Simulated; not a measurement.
# The stack of 2H-MoSSe under 1T-SnO2, shifted by a third of the diagonal between two gates, part 2 of 3

How do the bands of the stack of 2H-MoSSe under 1T-SnO2, shifted by a third of the diagonal follow a displacement field between two gates?

Plane-wave DFT, PBE-D3(BJ), built-in PAW.

So far. Step 2 (Relaxation): The lattice constant a goes from 3.235 to 3.220 Å.

### Step 3. Gated layer, displacement field 0

The slab is cut off from its images along the normal. Two sheets of opposite charge stand for the gates, so the stack stays neutral in a displacement field; barriers ahead of the sheets keep electrons from leaking to them. The uncharged case sets the zero.

The cell differs from the one that the last finished run ended in (c 40.064 → 46.113 Å).

File input.yaml:

```yaml
crystal:
  lattice:
    - [3.219557968, 0.0, 0.0]
    - [-1.609778984, 2.7882189893, 0.0]
    - [0.0, 0.0, 46.11266573]
  atoms:
    - { symbol: Se, position: [0.3333333333, 0.6666666667, 0.413118602] }
    - { symbol: Mo, position: [0.0, 0.0, 0.4501771823] }
    - { symbol: S, position: [0.3333333333, 0.6666666667, 0.48326503] }
    - { symbol: O, position: [0.0, 0.0, 0.5429930612] }
    - { symbol: Sn, position: [0.3333333333, 0.6666666667, 0.5649590198] }
    - { symbol: O, position: [0.6666666667, 0.3333333333, 0.586881398] }
  periodic: [true, true, false]
  symmetry: { detect: true }
kpoints:
  mp_grid: { grid: [24, 24, 1] }
  band_path:
    path: [[0, 0, 0], [0.5, 0, 0], [0.33333333, 0.33333333, 0], [0, 0, 0]]
    npoints: 16
hamiltonian:
  xc: pbe
  dispersion: d3bj
scf:
  occupations: { method: fermi_dirac, width: 0.02585 }
  convergence: { dr2_threshold: 1.0e-10 }
output:
  forces: true
  eigenvalues: true
  dos: { projected: true, e_range: [-3, 3], de: 0.01 }
  write_potential: true
  write_density: true
  volumetric_format: npy
  elf: true
external_charges:
  - { charge: 0, barrier: 10, axis: 3, height: 30.563, sigma: 0.25 }
  - { charge: 0, barrier: 10, axis: 3, height: 15.55, sigma: 0.25 }
```

Launch:

```bash
dft run input.yaml --threads 4 --pin off --max-ram 6144MiB --backend cpu --events-out ev --progress --plain --runs-dir out
```

Numbers of over 12 decimals in the logs are rounded to 6 here.

What it wrote:

```text
[...]
Crystal: 6 atoms, lattice volume = 413.946 Å³
Basis set: ecut = 420 eV, 8219 PW (Γ), exchange–correlation on 48×48×640 points (8 copies of the dense FFT grid, shifted against one another)
Bands: 38, of which v1, the nominal top of the filled ones, is band 31 counted from 1 (30 counted from 0)
Symmetry: 6 space group operations
[...]
k-points: 61 of 576 (time reversal used)
[...]
SCF iter   1: F=—  HF=-18489.621510 eV  |F-HF|=—  |Δ(HF+E_count)|=         —  Δρ=3.16e-3  dr2=5.16e-1  ethr=1.77e-3  ⟨swp⟩=19.5  Hψ=19919  notcnv=0  defer=11
[...]
SCF iter  15: F=-18489.578468 eV  HF=-18489.578468 eV  |F-HF|=2.07e-10  |Δ(HF+E_count)|=  6.91e-11  Δρ=3.64e-8  dr2=5.12e-12  ethr=1.00e-12  ⟨swp⟩=27.2  Hψ=20973  notcnv=0
SCF 1 converged in 15 iterations: F = -18489.578468 eV  dr2 = 5.12e-12
[...]
NSCF: frozen V_eff on 49 k-points
[...]
SCF converged after 15 iterations
Free energy (F): -18489.578468 eV
[...]
Internal energy: -18489.578468 eV  (E = F + TS)
E sigma→0 (E₀):  -18489.578468 eV
Fermi energy:    -5.258357 eV
[...]
--- Forces (eV/Å), atoms and charges each counted from 1 ---
  atom   1  Se     0.00000000     0.00000000     0.00536838
  atom   2  Mo    -0.00000000     0.00000000     0.00095025
  atom   3  S      0.00000000     0.00000000     0.00003834
  atom   4  O     -0.00000000     0.00000000     0.00141208
  atom   5  Sn     0.00000000    -0.00000000    -0.00113166
  atom   6  O      0.00000000    -0.00000000    -0.00079785
  external charge   1     0.00000000     0.00000000     0.00087324
  external charge   2     0.00000000     0.00000000    -0.00671107
  max |Σ_I F_I| component, the external charges' with the atoms': 1.72e-6 eV/Å
--- Band table (eV; the first three rows and the last of 61) ---
  k-point 0: bands = [... 27 lower, -7.6008, -6.9382, -6.9382, -5.9412, -4.7494, -2.8998, -2.8998, -2.5693, ... 3 higher]
  k-point 1: bands = [... 27 lower, -7.6411, -6.9751, -6.9128, -5.9191, -4.7001, -2.9448, -2.8645, -2.6823, ... 3 higher]
  k-point 2: bands = [... 27 lower, -7.7497, -7.0742, -6.8669, -5.8858, -4.5488, -3.0798, -2.9172, -2.8116, ... 3 higher]
  k-point 60: bands = [... 27 lower, -7.9336, -7.9294, -7.9067, -5.7913, -4.1337, -2.9608, -2.4119, -1.4879, ... 3 higher]
```

Run time: 34 s. Hardware: 4 threads of Intel Xeon Platinum 8488C (Sapphire Rapids), shared host; peak memory 1.4 GiB; 2.2 min of CPU time.

The column dr2 measures how far the density is from self-consistency, as an energy; F and HF (Harris–Foulkes) agree once it is small.

Numbers from this step:

* gap on the k-mesh: 1.042 eV
* gap along the path: 1.042 eV
* smallest direct gap along the path: 1.192 eV
* gap, the smaller of path and mesh: 1.042 eV
* potential beyond the upper barrier and gate, less the barrier, from the Fermi level: 5.838 eV

Running mean over a fixed 2.7 Å (it still follows the layers) of the planar mean; beyond a gate it holds the 10 eV model barrier. Electron's electrostatic potential energy less the Fermi level against z:

z (Å), electron's electrostatic potential energy less the Fermi level (eV) and a bar from the least value:
```
        4       14.7 #############################
        6       14.7 #############################
        8       14.7 #############################
       10       14.7 #############################
       12       14.7 #############################
       14       14.6 #############################
       16        8.0 #####################
       18        0.3 ############
       20       -9.9 
       22       -7.8 ###
       24       -0.1 ###########
       26       -6.7 ####
       28        1.2 #############
       30        8.8 ######################
       32       15.6 ##############################
       34       15.8 ##############################
       36       15.8 ##############################
       38       15.8 ##############################
       40       15.8 ##############################
       42       15.8 ##############################
```

The density of states has structure finer than the step of the table below, so its rows give means over 0.2 eV, whole bins alone (the curve runs from -3 to 2.5 eV). Peaks (eV: height): -2.92: 15.2, -2.65: 18.1, -2.56: 8.77, -2.41: 7.03, 1.36: 7.38, 1.63: 6.80, 1.84: 9.82.

The density of states by energy, zero at the Fermi level of the run, which the smearing sets inside the gap; means over each step:

energy (eV), density of states (states/eV a cell) and a bar:
```
     -2.8        3.7 ###########
     -2.6        9.9 ##############################
     -2.4        4.2 #############
     -2.2        3.7 ###########
     -2.0        3.3 ##########
     -1.8        2.8 ########
     -1.6        2.6 ########
     -1.4        1.0 ###
     -1.2        3.0 #########
     -1.0        3.0 #########
     -0.8        2.2 #######
     -0.6        1.2 ####
     -0.4        0.0 
     -0.2        0.0 
      0.0        0.0 
      0.2        0.0 
      0.4        0.0 
      0.6        0.2 #
      0.8        0.3 #
      1.0        0.3 #
      1.2        1.6 #####
      1.4        4.5 ##############
      1.6        3.4 ##########
      1.8        4.3 #############
      2.0        4.0 ############
      2.2        4.2 #############
      2.4        4.1 ############
```

Projected DOS per atom over height of the atomic layer and energy from the Fermi level. Layers: Se Mo S O Sn O from below.

Ten even steps from '_' (0.00 states/eV) to '@' (3.33 states/eV), each cell a mean:
```
..++--______
..**::______
::##..______
..##________
::##..______
____________
____________
____________
____________
____________
____________
____________
__::________
__==..______
..++::______
__..________
--::..______
--::::______
==----______
==::--______
......@@__@@
__--::++__**
```
Columns: height of the atomic layer (Å) from 19.1 to 27.1 (not evenly spaced); rows upwards: energy from the Fermi level (eV) from -2.98 to 2.47.

The electronic bands at the labelled points (eV, zero at the Fermi level of the run, which the smearing sets inside the gap):

```csv
point,band 28,band 29,band 30,band 31,band 32,band 33,band 34,band 35
Γ,-2.34,-1.68,-1.68,-0.68,0.51,2.36,2.36,2.69
halfway,-2.68,-1.94,-1.92,-1.18,1.41,1.86,2.04,2.54
M,-2.68,-2.43,-1.22,-1.17,1.64,2.04,2.89,3.23
halfway,-2.81,-2.57,-2.44,-0.77,1.52,2.34,2.81,3.36
K,-2.68,-2.67,-2.65,-0.53,1.12,2.30,2.85,3.77
halfway,-2.59,-2.29,-1.70,-1.12,1.21,1.83,2.15,2.57
Γ,-2.34,-1.68,-1.68,-0.68,0.51,2.36,2.36,2.69
```

ELF in the ca plane at fractional y = 0.667, with atoms of Se and S and Sn within 0.2 Å of it. It is the smooth field of the valence electrons, not physical close to the nuclei.

Values, 5 rows by 16 columns, each cell a mean:
```
0.00 0.00 0.00 0.01 0.08 0.26 0.22 0.30 0.21 0.18 0.07 0.50 0.24 0.40 0.42 0.07
0.00 0.00 0.00 0.05 0.36 0.59 0.45 0.22 0.49 0.55 0.11 0.34 0.21 0.31 0.29 0.04
0.00 0.00 0.01 0.28 0.80 0.65 0.62 0.28 0.65 0.76 0.38 0.12 0.12 0.17 0.08 0.01
0.00 0.00 0.02 0.34 0.84 0.54 0.57 0.30 0.53 0.68 0.44 0.12 0.07 0.15 0.06 0.00
0.00 0.00 0.00 0.13 0.60 0.73 0.59 0.23 0.66 0.76 0.20 0.23 0.20 0.23 0.17 0.02
```
Columns run along c (16.0 Å, from fractional 0.29 to 0.64 of the cell), rows up along a (3.2 Å). Atoms in or near the plane, at fractional coordinates: Se at (0.41, 0.33), S at (0.48, 0.33), Sn at (0.56, 0.33).

Valence density in the ca plane at fractional y = 0.667, with atoms of Se and S and Sn within 0.2 Å of it. It is the smooth field of the valence electrons, not physical close to the nuclei.

Ten steps, logarithmic in the rise over the least value, from '0' (0 e/Å³) to '9' (27 e/Å³), each cell a mean:
```
00000000000000000001111222211100000111111111
00000000000000000001111222211100000111111111
00000000000000000012221122122211000011222111
00000000000000000124542111223322000012454210
00000000000000000248973211233232100013687410
00000000000000000258973211232232100013787410
00000000000000000135642111233332100012465310
00000000000000000012222122222211000011222110
```
Columns run along c (16.0 Å, from fractional 0.26 to 0.61 of the cell), rows up along a (3.2 Å). Atoms in or near the plane, at fractional coordinates: Se at (0.41, 0.33), S at (0.48, 0.33), Sn at (0.56, 0.33).

Electrostatic potential energy in the ca plane at fractional y = 0.667, with atoms of Se and S and Sn within 0.2 Å of it. With pseudopotentials it is smooth inside the atoms' cores, unlike the true potential.

Values in eV, 5 rows by 16 columns, each cell a mean:
```
 -1  -4  -8 -20  -7  -2   0  -3  -7  -5   0   1   1   9  11  11
 -2 -10 -10 -14  -9  -5  -1  -4 -15  -9  -1   1   1   9  11  11
 -6 -20 -18  -6 -25 -23  -2 -11  -7 -15  -2   0   1   9  11  11
 -7 -18 -18  -6 -28 -26  -2 -13   2 -14  -3   0   1   9  11  11
 -3 -17 -13 -10 -15 -12  -1  -7 -19 -13  -1   0   1   9  11  11
```
Columns run along c (16.0 Å, from fractional 0.38 to 0.73 of the cell; values clipped at the 3rd and 97th percentile), rows up along a (3.2 Å). Atoms in or near the plane, at fractional coordinates: Se at (0.41, 0.33), S at (0.48, 0.33), Sn at (0.56, 0.33).

The gap, the smaller of path and mesh, is 1.042 eV.

### Step 4. Gated layer, displacement field 0.905 V/nm

input.yaml: that of step 3 with these lines changed.

```diff
@@ -28,3 +28,2 @@
   eigenvalues: true
-  dos: { projected: true, e_range: [-3, 3], de: 0.01 }
   write_potential: true
@@ -32,5 +31,6 @@
   volumetric_format: npy
-  elf: true
 external_charges:
   - { charge: 0, barrier: 10, axis: 3, height: 30.563, sigma: 0.25 }
+  - { charge: -0.004488, axis: 3, height: 32.063, sigma: 0.5 }
   - { charge: 0, barrier: 10, axis: 3, height: 15.55, sigma: 0.25 }
+  - { charge: 0.004488, axis: 3, height: 14.05, sigma: 0.5 }
```

What it wrote:

```text
[...]
Crystal: 6 atoms, lattice volume = 413.946 Å³
Basis set: ecut = 420 eV, 8219 PW (Γ), exchange–correlation on 48×48×640 points (8 copies of the dense FFT grid, shifted against one another)
Bands: 38, of which v1, the nominal top of the filled ones, is band 31 counted from 1 (30 counted from 0)
Symmetry: 6 space group operations
[...]
k-points: 61 of 576 (time reversal used)
[...]
SCF iter   1: F=—  HF=-18493.812923 eV  |F-HF|=—  |Δ(HF+E_count)|=         —  Δρ=5.82e-2  dr2=1.81e1  ethr=3.10e-3  ⟨swp⟩=18.6  Hψ=19657  notcnv=0
[...]
SCF iter  18: F=-18489.571488 eV  HF=-18489.571488 eV  |F-HF|=5.82e-11  |Δ(HF+E_count)|=  2.11e-10  Δρ=6.00e-8  dr2=9.53e-12  ethr=1.00e-12  ⟨swp⟩=28.2  Hψ=21881  notcnv=0
SCF 1 converged in 18 iterations: F = -18489.571488 eV  dr2 = 9.53e-12
[...]
SCF converged after 18 iterations
Free energy (F): -18489.571488 eV
[...]
Internal energy: -18489.571488 eV  (E = F + TS)
E sigma→0 (E₀):  -18489.571488 eV
Fermi energy:    -5.290206 eV
[...]
--- Forces (eV/Å), atoms and charges each counted from 1 ---
  atom   1  Se     0.00000000     0.00000000     0.01016609
  atom   2  Mo     0.00000000     0.00000000    -0.01152163
  atom   3  S      0.00000000     0.00000000     0.00732882
  atom   4  O      0.00000000     0.00000000    -0.02311935
  atom   5  Sn     0.00000000     0.00000000     0.05577110
  atom   6  O      0.00000000    -0.00000000    -0.03237336
  external charge   1     0.00000000     0.00000000     0.00081563
  external charge   2     0.00000000     0.00000000    -0.00020321
  external charge   3     0.00000000     0.00000000    -0.00706652
  external charge   4     0.00000000     0.00000000     0.00020273
  max |Σ_I F_I| component, the external charges' with the atoms': 2.99e-7 eV/Å
--- Band table (eV; the first three rows and the last of 61) ---
  k-point 0: bands = [... 27 lower, -7.6589, -7.0085, -7.0085, -5.9889, -4.7466, -2.9668, -2.9668, -2.6424, ... 3 higher]
  k-point 1: bands = [... 27 lower, -7.6964, -7.0455, -6.9842, -5.9689, -4.6951, -3.0122, -2.9310, -2.7549, ... 3 higher]
  k-point 2: bands = [... 27 lower, -7.7943, -7.1449, -6.9404, -5.9402, -4.5394, -3.1521, -2.9843, -2.8774, ... 3 higher]
  k-point 60: bands = [... 27 lower, -8.0026, -7.9048, -7.9028, -5.8617, -4.2034, -3.0315, -2.4832, -1.4718, ... 3 higher]
```

Wall time 36 s (4 threads); peak memory 1.3 GiB; 2.3 min of CPU time.

This step gave:

```
gap on the k-mesh                                                                   : 1.115 eV
gap along the path                                                                  : 1.115 eV
smallest direct gap along the path                                                  : 1.242 eV
gap, the smaller of path and mesh                                                   : 1.115 eV
potential beyond the upper barrier and gate, less the barrier, from the Fermi level : 6.292 eV
```

The electronic bands at the labelled points (eV, zero at the Fermi level of the run, which the smearing sets inside the gap):

```csv
point,band 28,band 29,band 30,band 31,band 32,band 33,band 34,band 35
Γ,-2.37,-1.72,-1.72,-0.70,0.54,2.32,2.32,2.65
halfway,-2.64,-1.98,-1.96,-1.21,1.37,1.83,2.07,2.52
M,-2.65,-2.45,-1.26,-1.20,1.61,2.01,2.93,3.19
halfway,-2.82,-2.53,-2.46,-0.80,1.48,2.30,2.78,3.41
K,-2.71,-2.61,-2.61,-0.57,1.09,2.26,2.81,3.82
halfway,-2.55,-2.33,-1.74,-1.15,1.17,1.80,2.13,2.61
Γ,-2.37,-1.72,-1.72,-0.70,0.54,2.32,2.32,2.65
```

Force by atom:

```csv
atom,x (eV/Å),y (eV/Å),z (eV/Å),size
Se1,0.0000,0.0000,0.0102,0.0102
Mo2,0.0000,0.0000,-0.0115,0.0115
S3,0.0000,0.0000,0.0073,0.0073
O4,0.0000,0.0000,-0.0231,0.0231
Sn5,0.0000,0.0000,0.0558,0.0558
O6,0.0000,0.0000,-0.0324,0.0324
```

The gap, the smaller of path and mesh, is 1.115 eV.

### Step 5. Gated layer, displacement field 1.81 V/nm

input.yaml: that of step 4 with these lines changed.

```diff
@@ -33,4 +33,4 @@
   - { charge: 0, barrier: 10, axis: 3, height: 30.563, sigma: 0.25 }
-  - { charge: -0.004488, axis: 3, height: 32.063, sigma: 0.5 }
+  - { charge: -0.008977, axis: 3, height: 32.063, sigma: 0.5 }
   - { charge: 0, barrier: 10, axis: 3, height: 15.55, sigma: 0.25 }
-  - { charge: 0.004488, axis: 3, height: 14.05, sigma: 0.5 }
+  - { charge: 0.008977, axis: 3, height: 14.05, sigma: 0.5 }
```

What it wrote:

```text
[...]
Crystal: 6 atoms, lattice volume = 413.946 Å³
Basis set: ecut = 420 eV, 8219 PW (Γ), exchange–correlation on 48×48×640 points (8 copies of the dense FFT grid, shifted against one another)
Bands: 38, of which v1, the nominal top of the filled ones, is band 31 counted from 1 (30 counted from 0)
Symmetry: 6 space group operations
[...]
k-points: 61 of 576 (time reversal used)
[...]
--- Band table (eV; the first three rows and the last of 61) ---
  k-point 0: bands = [... 27 lower, -7.7156, -7.0811, -7.0811, -6.0393, -4.7423, -3.0360, -3.0360, -2.7177, ... 3 higher]
  k-point 1: bands = [... 27 lower, -7.7497, -7.1181, -7.0578, -6.0211, -4.6888, -3.0820, -2.9997, -2.8296, ... 3 higher]
  k-point 2: bands = [... 27 lower, -7.8340, -7.2178, -7.0162, -5.9969, -4.5294, -3.2271, -3.0532, -2.9455, ... 3 higher]
  k-point 60: bands = [... 27 lower, -8.0735, -7.8977, -7.8796, -5.9344, -4.2753, -3.1044, -2.5567, -1.4553, ... 3 higher]
[key lines of the parts left out:]
SCF converged after 17 iterations
Free energy (F): -18489.560941 eV
Fermi energy:    -5.321712 eV
```

Run time: 36 s. Hardware: 4 threads; peak memory 1.3 GiB.

The gap, the smaller of path and mesh, is 1.192 eV.

### Step 6. Gated layer, displacement field 2.71 V/nm

input.yaml: that of step 5 with these lines changed.

```diff
@@ -33,4 +33,4 @@
   - { charge: 0, barrier: 10, axis: 3, height: 30.563, sigma: 0.25 }
-  - { charge: -0.008977, axis: 3, height: 32.063, sigma: 0.5 }
+  - { charge: -0.013465, axis: 3, height: 32.063, sigma: 0.5 }
   - { charge: 0, barrier: 10, axis: 3, height: 15.55, sigma: 0.25 }
-  - { charge: 0.008977, axis: 3, height: 14.05, sigma: 0.5 }
+  - { charge: 0.013465, axis: 3, height: 14.05, sigma: 0.5 }
```

What it wrote:

```text
[...]
Crystal: 6 atoms, lattice volume = 413.946 Å³
Basis set: ecut = 420 eV, 8219 PW (Γ), exchange–correlation on 48×48×640 points (8 copies of the dense FFT grid, shifted against one another)
Bands: 38, of which v1, the nominal top of the filled ones, is band 31 counted from 1 (30 counted from 0)
Symmetry: 6 space group operations
[...]
k-points: 61 of 576 (time reversal used)
[...]
--- Band table (eV; the first three rows and the last of 61) ---
  k-point 0: bands = [... 27 lower, -7.7701, -7.1557, -7.1557, -6.0921, -4.7367, -3.1073, -3.1073, -2.7950, ... 3 higher]
  k-point 1: bands = [... 27 lower, -7.7995, -7.1929, -7.1334, -6.0757, -4.6815, -3.1540, -3.0706, -2.9062, ... 3 higher]
  k-point 2: bands = [... 27 lower, -7.8673, -7.2928, -7.0940, -6.0556, -4.5187, -3.3045, -3.1237, -3.0156, ... 3 higher]
  k-point 60: bands = [... 27 lower, -8.1462, -7.8917, -7.8539, -6.0091, -4.3492, -3.1793, -2.6323, -1.4383, ... 3 higher]
[key lines of the parts left out:]
SCF converged after 17 iterations
Free energy (F): -18489.546820 eV
Fermi energy:    -5.352587 eV
```

Elapsed: 37 s, on 4 threads; peak memory 1.3 GiB.

The gap, the smaller of path and mesh, is 1.272 eV.

### Step 7. Gated layer, displacement field 3.62 V/nm

input.yaml: that of step 6 with these lines changed.

```diff
@@ -28,2 +28,3 @@
   eigenvalues: true
+  dos: { projected: true, e_range: [-3, 3], de: 0.01 }
   write_potential: true
@@ -31,6 +32,7 @@
   volumetric_format: npy
+  elf: true
 external_charges:
   - { charge: 0, barrier: 10, axis: 3, height: 30.563, sigma: 0.25 }
-  - { charge: -0.013465, axis: 3, height: 32.063, sigma: 0.5 }
+  - { charge: -0.017954, axis: 3, height: 32.063, sigma: 0.5 }
   - { charge: 0, barrier: 10, axis: 3, height: 15.55, sigma: 0.25 }
-  - { charge: 0.013465, axis: 3, height: 14.05, sigma: 0.5 }
+  - { charge: 0.017954, axis: 3, height: 14.05, sigma: 0.5 }
```

What it wrote:

```text
[...]
Crystal: 6 atoms, lattice volume = 413.946 Å³
Basis set: ecut = 420 eV, 8219 PW (Γ), exchange–correlation on 48×48×640 points (8 copies of the dense FFT grid, shifted against one another)
Bands: 38, of which v1, the nominal top of the filled ones, is band 31 counted from 1 (30 counted from 0)
Symmetry: 6 space group operations
[...]
k-points: 61 of 576 (time reversal used)
[...]
--- Band table (eV; the first three rows and the last of 61) ---
  k-point 0: bands = [... 27 lower, -7.8214, -7.2324, -7.2324, -6.1472, -4.7299, -3.1807, -3.1807, -2.8741, ... 3 higher]
  k-point 1: bands = [... 27 lower, -7.8449, -7.2696, -7.2111, -6.1325, -4.6731, -3.2281, -3.1435, -2.9846, ... 3 higher]
  k-point 2: bands = [... 27 lower, -7.8935, -7.3698, -7.1737, -6.1162, -4.5077, -3.3842, -3.1957, -3.0878, ... 3 higher]
  k-point 60: bands = [... 27 lower, -8.2206, -7.8848, -7.8278, -6.0858, -4.4252, -3.2562, -2.7099, -1.4211, ... 3 higher]
[key lines of the parts left out:]
SCF converged after 17 iterations
Free energy (F): -18489.529108 eV
Fermi energy:    -5.382691 eV
```

Run time: 44 s. Hardware: 4 threads; peak memory 1.3 GiB; 2.8 min of CPU time.

The gap, the smaller of path and mesh, is 1.356 eV.

(Part 2 of 3 ends here.)

[Logs are printed without paths, hosts, clocks, repeated set-up lines and the standing remarks that a program may print on its own settings, such as how far it seeks lower states.]

[Hosts, paths, dates, database ids (printed as entryN), source tags and the programs' standing remarks are cut or masked in the printed files.]

[Maps of the electrostatic potential energy from the program leave out the sawtooth potential of an applied field or a dipole correction, so their vacuum need not be flat; planar profiles and work functions include it.]

[The density of states shown here was stored with 400 of the rows of the run's finer table, so its peaks can read low, often by over a quarter, or be missed, and its means over a window can be off by a tenth or more.]
